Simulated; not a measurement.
# Pd/BeO/Pd: conductance against the thickness of the layer, part 6 of 6

How fast does the current through Pd/BeO/Pd fall with each added layer? Both electrodes are Pd fcc(111); the barrier is BeO wurtzite(0001) (whole bilayers). In the first transport cell, after relaxation, the nearest pair of electrode and barrier is Pd–O at 2.79 Å, at a slant, too long for a bond, at the lower face and Pd–O at 2.75 Å, along the normal, at the upper one. A gap without bonds adds to the barrier. All share a net of side 2.748 Å, which strains the lower electrode by -1.4 % and the barrier by +1.4 %, against typed lattice constants near PBE's. The first steps treat the bulk electrodes alone.

PBE DFT, plane waves, PAW files (the session's first sound run).

So far, transmission at the Fermi level (a spin, zone mean): step 4 (the open system: T(E)) 0.00126; step 5 (conductance on a fine mesh, atomic planes in the barrier 4, gap between the …) 0.0614; step 6 (conductance on a fine mesh, 24 atoms) 0.00127; step 7 (conductance, atomic planes in the barrier 12, gap between the electrodes 16 Å) 2.9e-5; step 10 (a repeat with changed settings, 24 atoms: output.transmission.temperature = …) 0.00126. Also channels of the lower lead: step 4 1.23; step 6 1.16; step 10 1.23.

### Step 11. The same cell, other settings, 20 atoms

This step: PBE DFT, plane waves, PAW files; ballistic transmission by layer matching between semi-infinite leads; changed: output.transmission.kmesh = [18, 18].

System of this step: Pd/BeO/Pd. The cell holds 20 atoms: 16 Pd, 2 O and 2 Be. Its edges and angles: a = 2.748 Å, b = 2.748 Å, c = 53.555 Å, α = 90.0°, β = 90.0°, γ = 120.0°. Regions: left electrode, 8 atoms (8 Pd); barrier, 4 atoms (2 O and 2 Be); right electrode, 8 atoms (8 Pd). Vacuum lies along c.

This run repeats an earlier one, its twin (the conductance run, 4 atomic planes between the electrodes), with one setting changed (output.transmission.kmesh; files written aside). It is meant to test whether the mesh across the current is converged. Where the input is shown as a difference, that is against the step before, not the twin.

input.yaml reads:

```yaml
crystal:
  lattice:
    - [2.748, 0.0, 0.0]
    - [-1.374, 2.3798378096, 0.0]
    - [0.0, 0.0, 53.5545705035]
  atoms:
    - { symbol: Pd, position: [0.66666667, 0.33333333, 0.1307077983] }
    - { symbol: Pd, position: [0.0, 0.0, 0.173826581] }
    - { symbol: Pd, position: [0.33333333, 0.66666667, 0.2169453636] }
    - { symbol: Pd, position: [0.66666667, 0.33333333, 0.2600641463] }
    - { symbol: Pd, position: [0.0, 0.0, 0.3031829289] }
    - { symbol: Pd, position: [0.33333333, 0.66666667, 0.3463017116] }
    - { symbol: Pd, position: [0.66666667, 0.33333333, 0.3894204943] }
    - { symbol: Pd, position: [0.0, 0.0, 0.4321997221] }
    - { symbol: O, position: [0.33333333, 0.66666667, 0.4749710466] }
    - { symbol: Be, position: [0.66666667, 0.33333333, 0.4824095096] }
    - { symbol: O, position: [0.66666667, 0.33333333, 0.5156508714] }
    - { symbol: Be, position: [0.33333333, 0.66666667, 0.5241018536] }
    - { symbol: Pd, position: [0.66666667, 0.33333333, 0.566996017] }
    - { symbol: Pd, position: [0.0, 0.0, 0.6105795057] }
    - { symbol: Pd, position: [0.33333333, 0.66666667, 0.6536982884] }
    - { symbol: Pd, position: [0.66666667, 0.33333333, 0.6968170711] }
    - { symbol: Pd, position: [0.0, 0.0, 0.7399358537] }
    - { symbol: Pd, position: [0.33333333, 0.66666667, 0.7830546364] }
    - { symbol: Pd, position: [0.66666667, 0.33333333, 0.826173419] }
    - { symbol: Pd, position: [0.0, 0.0, 0.8692922017] }
kpoints:
  mp_grid: { grid: [12, 12, 1] }
scf:
  occupations: { method: fermi_dirac, width: 0.1 }
  max_iter: 150
hamiltonian:
  xc: pbe
output:
  transmission:
    kmesh: [18, 18]
    e_range: [-0.26, 0.27]
    de: 0.0375
    leads: [[3, 4], [16, 17]]
```

Command:

```sh
dft run input.yaml --threads 4 --pin off --max-ram 10240MiB --backend cpu --events-out ev --progress --plain --runs-dir out
```

Numbers of over 12 decimals in the logs are rounded to 6 here.

Output:

```text
[...]
Crystal: 20 atoms, lattice volume = 350.236 Å³
Basis set: ecut = 420 eV, 6833 PW (Γ)
Bands: 183, of which v1, the nominal top of the filled ones, is band 152 counted from 1 (151 counted from 0)
Symmetry: 6 space group operations
[...]
k-points: 19 of 144 (time reversal used)
[...]
SCF iter   1: F=—  HF=-112891.222221 eV  |F-HF|=—  |Δ(HF+E_count)|=         —  Δρ=6.13e-2  dr2=1.51e3  ethr=1.77e-3  ⟨swp⟩=6.6  Hψ=13853  notcnv=0  defer=136
[...]
SCF iter  15: F=-112889.499946 eV  HF=-112889.499946 eV  |F-HF|=6.75e-8  |Δ(HF+E_count)|=   4.98e-9  Δρ=2.32e-6  dr2=7.42e-8  ethr=3.29e-11  ⟨swp⟩=11.6  Hψ=11876  notcnv=0
SCF 1 converged in 15 iterations: F = -112889.499946 eV  dr2 = 7.42e-8
[...]
transmission: 164 of 1628 steps passed
transmission: 328 of 1628 steps passed
[...]
transmission: 1628 of 1628 steps passed
SCF converged after 15 iterations
Free energy (F): -112889.499946 eV
[...]
Internal energy: -112888.457970 eV  (E = F + TS)
E sigma→0 (E₀):  -112888.978958 eV
Entropy (-TS):   -1.041976 eV (-52.099 meV/atom)
Fermi energy:    12.700827 eV
[...]
--- Band table (eV; the first three rows and the last of 19) ---
  k-point 0: bands = [... 148 lower, 11.9824, 11.9824, 12.0224, 12.0224, 12.2482, 12.2482, 12.2965, 12.2965, ... 27 higher]
  k-point 1: bands = [... 148 lower, 11.7786, 11.8772, 11.9465, 11.9867, 12.0266, 12.0539, 12.1642, 12.2532, ... 27 higher]
  k-point 2: bands = [... 148 lower, 11.7701, 11.7878, 11.9871, 11.9880, 12.0265, 12.2449, 12.2577, 12.3046, ... 27 higher]
  k-point 18: bands = [... 148 lower, 12.4928, 12.4987, 12.5015, 12.5041, 17.6100, 18.7356, 18.8756, 18.8778, ... 27 higher]
--- Transmission ---
  basis      : 55 plane waves across, 44 finite elements along
  points     : 37, standing for a mesh of 18 x 18
[...]
filled         : 25.7 meV over the level at which it is neutral
    channels       : 1.179012e0 a spin
[...]
slowest decay  : 0.0383 /Å at (0.3333, 0.2778)
[...]
filled         : 25.9 meV over the level at which it is neutral
    channels       : 1.179012e0 a spin
[...]
slowest decay  : 0.0394 /Å at (0.3333, 0.2778)
  junction   : crystal 0 to crystal 1, 14.38 to 37.77 Å
    transmission   : 6.070492e-2 a spin
[...]
resistance     : 1.2656e-2 Ω µm² beyond half of each lead's own
```

Run time: 1.7 min. Hardware: 4 threads of Arm Neoverse V1, shared host; peak memory 1.9 GiB.

This number moved little. The conductance is 7.5e13 S/m² against 7.5e13 S/m² in the twin: no change within 1 %, at 0.53 times the CPU time.

Side by side:

```tsv
quantity	this run	sound run	difference
transmission at the Fermi level (a spin, zone mean)	0.060705	0.061411	-7.1e-4
channels of the lower lead	1.1790	1.1559	0.0231
channels of the upper lead	1.1790	1.1559	0.0231
ballistic conductance of the lower lead (S/m²)	1.374e15	1.390e15	-1.6e13
ballistic conductance of the upper lead (S/m²)	1.373e15	1.389e15	-1.6e13
junction conductance (S/m²)	7.473e13	7.532e13	-5.8e11
resistance-area product beyond the leads (Ω um²)	0.012656	0.012557	9.9e-5
```

### Step 12. Results

```yaml
1_g_at_7p22_a_gap: 0.0133 Ω um²
1_g_at_16_a_gap: 28.5 Ω um²
decay_constant_beta: 0.87 Å⁻¹
```

In words: A fit of ln G against d gives β = 0.87 Å⁻¹, and step by step the slopes are 0.88 and 0.86 Å⁻¹. They agree within a fifth, so G falls as one exponential, by a factor of ten every 2.6 Å. At the Fermi level the layers of the barrier in the wide-window run (8 planes) hold from 0.0023 to 0.085 states an eV and atom. A semilocal functional narrows gaps, which tends to make the decay too slow. For band edges and narrow resonances between the energies solved the program's estimate reaches 702 %, so such features can't be ruled out. The program's largest other error estimate on these conductances is 7 %, from the leads' potential steps. No spin-orbit coupling, phonons, disorder or image charges enter; the interfaces are ordered, one cell wide and lattice-matched by strain. Semilocal gaps are too small, which can bring a band edge of the barrier nearer to the Fermi level than it is.

[Logs are printed without paths, hosts, clocks, repeated set-up lines and the standing remarks that a program may print on its own settings, such as how far it seeks lower states.]

[Hosts, paths, dates, database ids (printed as entryN), source tags and the programs' standing remarks are cut or masked in the printed files.]
